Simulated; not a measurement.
# How settings change the result for AlN/GaN superlattice along [0001] (64 atoms), part 2 of 2

Aim: see how far forces, energy, pressure and gap of AlN/GaN superlattice along [0001] (64 atoms) move when the settings change, and what each change costs. A setting counts as converged where the r.m.s. difference of forces stays under 1 % of the r.m.s. force.

Kohn-Sham DFT, PBE, PAW (set soft_2), plane waves.

The cell: 24 Al, 32 N and 8 Ga. The cell is under 6 Å thick along two periodic directions. The host structure and its lattice constant were typed by rule, without a check against the phase diagram.

So far. Step 9 (Support functions medium): Forces differ from the reference by 0.77 meV/Å r.m.s., 0.11 % of their size, well within a tolerance of 1 %; the energy by -3.3 meV/atom. It took 53 s and 13 cycles; the reference's time can't be set against it, since the two runs asked for unlike analyses. Step 10 (Γ point alone): Forces differ from the reference by 134 meV/Å r.m.s., 18 % of their size, far over a tolerance of 1 %; the energy by +315 meV/atom, the pressure by +1.3 GPa and the gap by -0.14 eV.

### Step 12. What the reference run shows

With the settings judged, the reference run is read for its physics.

Length of the force by element:

| element | coordination | atoms | mean length of the force (eV/Å) | spread | least | most |
| --- | --- | --- | --- | --- | --- | --- |
| Al | all | 24 | 0.794 | 0.364 | 0.167 | 1.61 |
| Ga | all | 8 | 1.40 | 1.00 | 0.267 | 3.24 |
| N | all | 32 | 1.11 | 0.781 | 0.227 | 3.82 |

Löwdin charges by element (they lack the spilled electrons, 0.029 e an atom on average):

| element | coordination | atoms | mean charge (e) | spread | least | most |
| --- | --- | --- | --- | --- | --- | --- |
| Al | all | 24 | 1.09 | 0.006 | 1.08 | 1.10 |
| Ga | all | 8 | 0.767 | 0.0049 | 0.761 | 0.775 |
| N | all | 32 | -0.950 | 0.105 | -1.03 | -0.744 |

Charge against the make-up of the first shell:

| Al neighbours of N | atoms | mean charge (e) |
| --- | --- | --- |
| 0 | 4 | -0.745 |
| 1 | 4 | -0.806 |
| 3 | 4 | -0.944 |
| 4 | 20 | -1.02 |

By region:

| region | atoms | mean length of the force (eV/Å) |
| --- | --- | --- |
| AlN | 48 | 0.992 |
| GaN | 16 | 1.13 |

States in the cell by windows of 1 eV, zero at the Fermi level; the larger projections on atomic orbitals stand beside the total:

| from (eV) | to (eV) | total | AlN | N p | GaN | Al p | Al s | N s |
| --- | --- | --- | --- | --- | --- | --- | --- | --- |
| -14 | -13 | 12.7 | 1.9 | 0.3 | 10.8 | 0.5 | 0.1 | 3.0 |
| -13 | -12 | 5.3 | 0.3 | 0.1 | 5.0 | 0.1 | 0.0 | 1.8 |
| -12 | -9 | 0.0 | 0.0 | 0.0 | 0.0 | 0.0 | 0.0 | 0.0 |
| -9 | -8 | 0.7 | 0.3 | 0.4 | 0.3 | 0.1 | 0.0 | 0.0 |
| -8 | -7 | 23.1 | 16.0 | 13.7 | 7.0 | 2.9 | 2.5 | 0.7 |
| -7 | -6 | 27.5 | 22.4 | 17.3 | 5.0 | 3.3 | 3.5 | 1.4 |
| -6 | -5 | 23.9 | 18.7 | 16.1 | 5.1 | 3.1 | 1.5 | 1.3 |
| -5 | -4 | 31.3 | 24.8 | 23.5 | 6.2 | 4.0 | 1.2 | 0.6 |
| -4 | -3 | 51.5 | 40.6 | 42.7 | 10.4 | 4.7 | 0.7 | 0.5 |
| -3 | -2 | 30.6 | 18.7 | 27.0 | 11.5 | 1.4 | 0.1 | 0.1 |
| -2 | -1 | 3.4 | 0.7 | 3.1 | 2.7 | 0.0 | 0.0 | 0.0 |
| -1 | 1 | 0.0 | 0.0 | 0.0 | 0.0 | 0.0 | 0.0 | 0.0 |
| 1 | 2 | 0.2 | 0.1 | 0.0 | 0.1 | 0.0 | 0.1 | 0.1 |
| 2 | 3 | 3.5 | 2.3 | 0.4 | 1.0 | 1.1 | 0.3 | 1.0 |
| 3 | 4 | 25.3 | 18.0 | 2.9 | 4.4 | 11.0 | 1.4 | 4.5 |
| 4 | 5 | 26.7 | 17.7 | 4.1 | 5.9 | 9.6 | 1.7 | 4.4 |

The curve was stored every 0.10 eV, coarse against its broadening of 0.08 eV, so these counts are rough.

Between -18 and -14 eV lie 126 more states.

The levels nearest the highest filled one (over half full), pooled over k-points and spins:

| level less the highest filled one (eV) | occupation |
| --- | --- |
| -0.421 | 2 |
| -0.323 | 2 |
| -0.305 | 2 |
| -0.273 | 2 |
| -0.0536 | 2 |
| 0 | 2 |
| 2.71 | 0 |
| 3.70 | 0 |
| 3.84 | 0 |
| 4.03 | 0 |
| 4.05 | 0 |
| 4.05 | 0 |

Planar average of the electrostatic potential energy along the normal, with the Fermi level as zero, after a running mean with a triangular window 4 Å wide at its base:

| height (Å) | potential energy (eV) |
| --- | --- |
| 0.0 | -5.34 |
| 0.6 | -5.64 |
| 1.2 | -5.37 |
| 1.6 | -5.38 |
| 2.2 | -5.53 |
| 2.8 | -5.70 |
| 3.4 | -5.50 |
| 4.0 | -5.38 |
| 4.6 | -5.59 |
| 5.0 | -5.76 |
| 5.6 | -5.88 |
| 6.2 | -5.60 |
| 6.8 | -5.71 |
| 7.4 | -5.83 |
| 8.0 | -5.95 |
| 8.4 | -5.71 |
| 9.0 | -5.68 |
| 9.6 | -5.88 |
| 10.2 | -6.11 |
| 10.8 | -5.94 |
| 11.4 | -5.75 |
| 11.8 | -5.84 |
| 12.4 | -5.94 |
| 13.0 | -6.07 |
| 13.6 | -5.87 |
| 14.2 | -6.07 |
| 14.8 | -6.12 |
| 15.2 | -6.04 |
| 15.8 | -5.49 |
| 16.4 | -5.27 |
| 17.0 | -5.62 |
| 17.6 | -5.92 |
| 18.2 | -5.69 |
| 18.6 | -5.16 |
| 19.2 | -5.07 |
| 19.8 | -5.26 |

Valence density in the ca plane at fractional y = 0.000, with atoms of Al and N and Ga within 0.2 Å of it. It is the smooth field of the valence electrons, not physical close to the nuclei.

Ten steps, logarithmic in the rise over the least value, from '0' (0 e/Å³) to '9' (28 e/Å³), each cell a mean:
```
00000024553100000001355421000000024554248851
01000012332100010001233210001000012332124421
11100001110000111000111100011100001111001111
11110000000001111000000000011110000000001111
11110000000001111000000000011110000000001111
11100011110001111000111100011100001111001111
01000013332100010001233211000000012332124421
00000024553100000001345421000000024553258851
00000125553200000001355531000000024554259951
00000024442100000001244421000000013443236631
11100012221000110000122210011100012221112211
11110001100001111000011000011110001100001111
11110000000001111000000000011110000000000111
11110001110001111000011000011110001110001111
11100012221000110000122210011100012221112211
00000024443100000001344321000000013443236631
00000024554200000001355431000000024554259951
```
Columns run along c (16.0 Å, from fractional 0.00 to 0.80 of the cell), rows up along a (6.4 Å). Atoms in or near the plane, at fractional coordinates: N at (0.15, 0.00), Al at (0.25, 0.00), N at (0.40, 0.00), Al at (0.49, 0.99), N at (0.65, 0.00), Ga at (0.74, 0.99), N at (0.15, 0.50), Al at (0.25, 0.50), N at (0.40, 0.49), Al at (0.49, 0.50), N at (0.65, 0.50), Ga at (0.74, 0.50).

Electrostatic potential energy in the ca plane at fractional y = 0.000, with atoms of Al and N and Ga within 0.2 Å of it. With pseudopotentials it is smooth inside the atoms' cores, unlike the true potential.

Ten even steps from '0' (-39 eV) to '9' (11 eV), each cell a mean:
```
86799993017767767999610486786689994005755557
66899998679876679999976897666799998679865568
88999989999998899999889999888999988999988899
99999888899999999998789999999999877899999999
99999878899999999998789999999999877899999999
88999988999988899999889999888999988999988889
66899998679866679999976897666899998679865568
86799983017768768999710376786689994016755557
86689981006678867999600176787689992005755557
66799995248766668999831587676799996238855558
78999998899977789999988998767899999899987789
99999988999999999998889999999999988999999999
99999877899999999998779999999999877899999999
99999988999999999998889999999999988899999999
77999999899976789999888998777899999889987789
66799995238767668999732687666789996237855558
86689981005778867999500276787689993003755557
```
Columns run along c (16.0 Å, from fractional 0.00 to 0.80 of the cell; values clipped at the 3rd and 97th percentile), rows up along a (6.4 Å). Atoms in or near the plane, at fractional coordinates: N at (0.15, 0.00), Al at (0.25, 0.00), N at (0.40, 0.00), Al at (0.49, 0.99), N at (0.65, 0.00), Ga at (0.74, 0.99), N at (0.15, 0.50), Al at (0.25, 0.50), N at (0.40, 0.49), Al at (0.49, 0.50), N at (0.65, 0.50), Ga at (0.74, 0.50).

Mean Löwdin charges: Al +1.09, Ga +0.77, N -0.95 e (they miss 0.54 % of the electrons, so they add up to more than the cell's charge). The charge on N changes by -0.070 e for each Al neighbour that takes the place of another kind, on average. The largest share in the top eV of filled states is N p (91 % of the projected weight), and in the lowest eV of empty states N s (45 % of the projected weight).

### Step 13. Structure statistics

Bonds and neighbours are counted at the geometry of the runs.

Density 3.91 g/cm³, 10.98 Å³ an atom.

g(r), total and by pair (bins of 0.2 Å):

| r (Å) | total | N-N | N-Al | N-Ga | Al-Al | Al-Ga | Ga-Ga |
| --- | --- | --- | --- | --- | --- | --- | --- |
| 1.70 | 0.04 | 0.00 | 0.00 | 0.35 | 0.00 | 0.00 | 0.00 |
| 1.90 | 4.68 | 0.00 | 9.47 | 8.97 | 0.00 | 0.00 | 0.00 |
| 2.10 | 0.00 | 0.00 | 0.00 | 0.00 | 0.00 | 0.00 | 0.00 |
| 2.30 | 0.00 | 0.00 | 0.00 | 0.00 | 0.00 | 0.00 | 0.00 |
| 2.50 | 0.00 | 0.00 | 0.00 | 0.00 | 0.00 | 0.00 | 0.00 |
| 2.70 | 0.00 | 0.00 | 0.00 | 0.00 | 0.00 | 0.00 | 0.00 |
| 2.90 | 0.00 | 0.00 | 0.00 | 0.00 | 0.00 | 0.00 | 0.00 |
| 3.10 | 4.85 | 9.16 | 0.93 | 0.33 | 10.81 | 3.59 | 20.05 |
| 3.30 | 0.92 | 1.47 | 0.00 | 0.53 | 2.24 | 0.00 | 10.90 |
| 3.50 | 0.00 | 0.00 | 0.00 | 0.00 | 0.00 | 0.00 | 0.00 |
| 3.70 | 2.85 | 0.00 | 5.71 | 5.69 | 0.00 | 0.00 | 0.00 |
| 3.90 | 0.00 | 0.00 | 0.00 | 0.00 | 0.00 | 0.00 | 0.00 |
| 4.10 | 0.00 | 0.00 | 0.00 | 0.00 | 0.00 | 0.00 | 0.00 |
| 4.30 | 0.34 | 0.20 | 0.55 | 0.00 | 0.46 | 0.15 | 0.00 |
| 4.50 | 2.32 | 2.45 | 2.13 | 2.56 | 2.51 | 1.60 | 5.18 |
| 4.70 | 0.46 | 0.00 | 0.92 | 0.93 | 0.00 | 0.00 | 0.00 |
| 4.90 | 1.45 | 0.49 | 2.42 | 2.41 | 0.64 | 0.24 | 0.00 |
| 5.10 | 0.12 | 0.21 | 0.00 | 0.00 | 0.00 | 0.68 | 0.00 |
| 5.30 | 0.01 | 0.00 | 0.00 | 0.00 | 0.03 | 0.05 | 0.00 |
| 5.50 | 2.60 | 5.22 | 0.00 | 0.00 | 6.17 | 2.28 | 13.76 |
| 5.70 | 0.48 | 0.00 | 0.92 | 1.00 | 0.00 | 0.04 | 0.00 |
| 5.90 | 2.29 | 2.58 | 2.15 | 1.72 | 2.71 | 2.58 | 0.00 |
| 6.10 | 0.28 | 0.42 | 0.03 | 0.35 | 0.00 | 1.31 | 0.00 |
| 6.30 | 1.25 | 1.29 | 1.30 | 0.92 | 1.72 | 0.00 | 5.15 |
| 6.50 | 0.59 | 0.00 | 1.09 | 1.47 | 0.00 | 0.00 | 0.00 |
| 6.70 | 1.53 | 0.00 | 3.12 | 2.84 | 0.00 | 0.00 | 0.00 |
| 6.90 | 0.10 | 0.00 | 0.13 | 0.39 | 0.00 | 0.00 | 0.00 |
| 7.10 | 1.57 | 2.08 | 1.07 | 1.03 | 2.33 | 1.39 | 4.13 |

Bonds by pair of elements; cutoffs follow the first minimum of g(r), held within bounds set by covalent radii, and pairs that aren't listed don't count as bonded:

| pair A-B | cutoff (Å) | bonds | mean length (Å) | spread (Å) | shortest (Å) | B about A | A about B |
| --- | --- | --- | --- | --- | --- | --- | --- |
| N-Al | 2.38 | 96 | 1.92 | 0.04 | 1.82 | 3 | 4 |
| N-Ga | 2.38 | 32 | 1.94 | 0.047 | 1.79 | 1 | 4 |

How many atoms have how many bonded neighbours:

| element | mean | 4 |
| --- | --- | --- |
| Al | 4 | 24 |
| Ga | 4 | 8 |
| N | 4 | 32 |

Rings of the network by King's shortest-path rule, up to 12 atoms, one path for each pair of neighbours; H, halogens, alkali and alkaline-earth atoms are left out, and the last column divides by all other atoms, bonded or not:

| ring size (atoms) | rings | per network atom |
| --- | --- | --- |
| 6 | 126 | 1.97 |

By these cutoffs all Al atoms have 4, all Ga atoms have 4 and all N atoms have 4 bonded neighbours. All rings counted have 6 atoms.

A closer look about N28, which bears the longest force: 18 atoms, nearest first, numbered in the order of the input, with positions taken from that point.

| atom | x | y | z | distance (Å) | bonds | Löwdin charge (e) | Fx | Fy | Fz (eV/Å) |
| --- | --- | --- | --- | --- | --- | --- | --- | --- | --- |
| N28 | 0.00 | 0.00 | 0.00 | 0.00 | 4 | -0.95 | -0.47 | -0.23 | -3.78 |
| Ga29 | -0.03 | -0.03 | 1.79 | 1.79 | 4 | 0.76 | 0.69 | 0.53 | 3.12 |
| Al11 | 1.55 | -0.93 | -0.62 | 1.91 | 4 | 1.09 | 0.62 | 0.01 | 0.19 |
| Al27 | -0.03 | 1.81 | -0.68 | 1.94 | 4 | 1.10 | 0.47 | 0.36 | 1.50 |
| Al43 | -1.65 | -0.91 | -0.65 | 1.99 | 4 | 1.09 | 0.74 | -0.71 | 0.43 |
| N30 | 0.00 | 1.83 | 2.44 | 3.05 | 4 | -0.74 | -0.06 | -0.04 | 0.22 |
| N46 | -1.60 | -0.92 | 2.46 | 3.07 | 4 | -0.75 | -0.38 | -0.06 | -0.20 |
| N14 | 1.60 | -0.91 | 2.48 | 3.09 | 4 | -0.75 | -0.23 | -0.35 | -0.77 |
| Al25 | 0.00 | -0.02 | -3.11 | 3.11 | 4 | 1.09 | -0.20 | 0.31 | 0.26 |
| N26 | -0.01 | 1.84 | -2.51 | 3.11 | 4 | -1.03 | -0.11 | -0.24 | -0.85 |
| N10 | 1.57 | -0.92 | -2.54 | 3.13 | 4 | -1.02 | 0.06 | -0.44 | 0.28 |
| N42 | -1.59 | -0.95 | -2.52 | 3.13 | 4 | -1.02 | -0.35 | 0.57 | -0.20 |
| N44 | 1.58 | 2.73 | -0.08 | 3.16 | 4 | -0.94 | -0.04 | 0.41 | -1.66 |
| N12 | -1.60 | 2.75 | -0.03 | 3.18 | 4 | -0.94 | -0.23 | 0.11 | -2.73 |
| N60 | -3.18 | -0.01 | -0.03 | 3.18 | 4 | -0.95 | -0.66 | 0.26 | -2.85 |
| N60 | 3.20 | -0.01 | -0.03 | 3.20 | 4 | -0.95 | -0.66 | 0.26 | -2.85 |
| N12 | 1.59 | -2.78 | -0.03 | 3.20 | 4 | -0.94 | -0.23 | 0.11 | -2.73 |
| N44 | -1.61 | -2.79 | -0.08 | 3.22 | 4 | -0.94 | -0.04 | 0.41 | -1.66 |

The column of bonds counts only the pairs N-Al within 2.38 Å, N-Ga within 2.38 Å; other neighbours, such as metal atoms beside each other in a compound, aren't counted, and periodic images can show an atom twice.

### Step 14. Outcome

```
free energy per atom                             : -867.5484 eV/atom
density                                          : 3.907 g/cm³
pressure                                         : -0.176 GPa
r.m.s. force component                           : 0.7251 eV/Å
gap (highest filled to lowest empty level) : 2.713 eV
wall time of the 9 DFT runs                      : 7 min
```

In words: Tightening the reference moves its forces by 0.044 % with a cutoff of 600 eV and 0.0027 % with the preset high at the same cutoff, within the tolerance. No finished run tests a denser k-mesh on its own, so convergence there is open. Of the other numerical variants, support functions medium (0.11 %) stays within 1 % of the reference; cutoff 250 eV (18 %) and Γ point alone (18 %) lie over 1 %. Among the changes of functional, dispersion, potentials or spin set against this reference, functional PBEsol moves the forces most, by 36 meV/Å r.m.s. (5.0 %). At 64 atoms the run with support functions medium takes roughly 1.4 times the time of plane waves (whose run also made extra analyses, so the like-for-like ratio is larger), in 13 SCF cycles against 9. Differences between support functions and plane waves include what basis error the plane-wave run still has.

Between filled and empty levels lie 2.71 eV on the run's k-points; the mesh holds the band edges only if they fold onto it, so the gap at this level can be narrower or closed, while semilocal functionals tend to narrow gaps against experiment. By these cutoffs all Al atoms have 4, all Ga atoms have 4 and all N atoms have 4 bonded neighbours.

What to keep in mind: The geometry was built by rule, was displaced at random and isn't relaxed at this level: its force components are 0.73 eV/Å r.m.s. The stress is far from hydrostatic: its diagonal is -4.9, -4.4, 8.8 GPa, compression counted positive.

Wall times in the study that this comes from, which may hold more runs than are used here (Al3GaN4, 64 atoms), all on 4 threads of Intel Xeon Platinum 8581C at 2.30GHz (Emerald Rapids), shared host:

| run | level | k-mesh | cutoff | runs | wall time |
| --- | --- | --- | --- | --- | --- |
| SCF and DOS | PBE | 3×3×1 | 420 eV | 2 | 26 to 36 s each |
| SCF and DOS | PBEsol | 3×3×1 | 420 eV | 1 | 25 s |
| SCF and DOS (altered settings) | PBE | 3×3×1 | 250 eV | 1 | 13 s |
| SCF and DOS | PBE | 3×3×1 | 600 eV | 1 | 41 s |
| SCF and DOS | PBE | 3×3×1 | 1020 eV | 1 | 3 min |
| SCF and DOS | r2SCAN | 3×3×1 | 500 eV | 1 | 41 s |
| SCF | PBE, medium-accuracy support functions | 3×3×1 | 420 eV | 1 | 53 s |
| SCF and DOS (altered settings) | PBE | 1×1×1 | 420 eV | 1 | 3.5 s |

[Logs are printed without paths, hosts, clocks, repeated set-up lines and the standing remarks that a program may print on its own settings, such as how far it seeks lower states.]

[Hosts, paths, dates, database ids (printed as entryN), source tags and the programs' standing remarks are cut or masked in the printed files.]
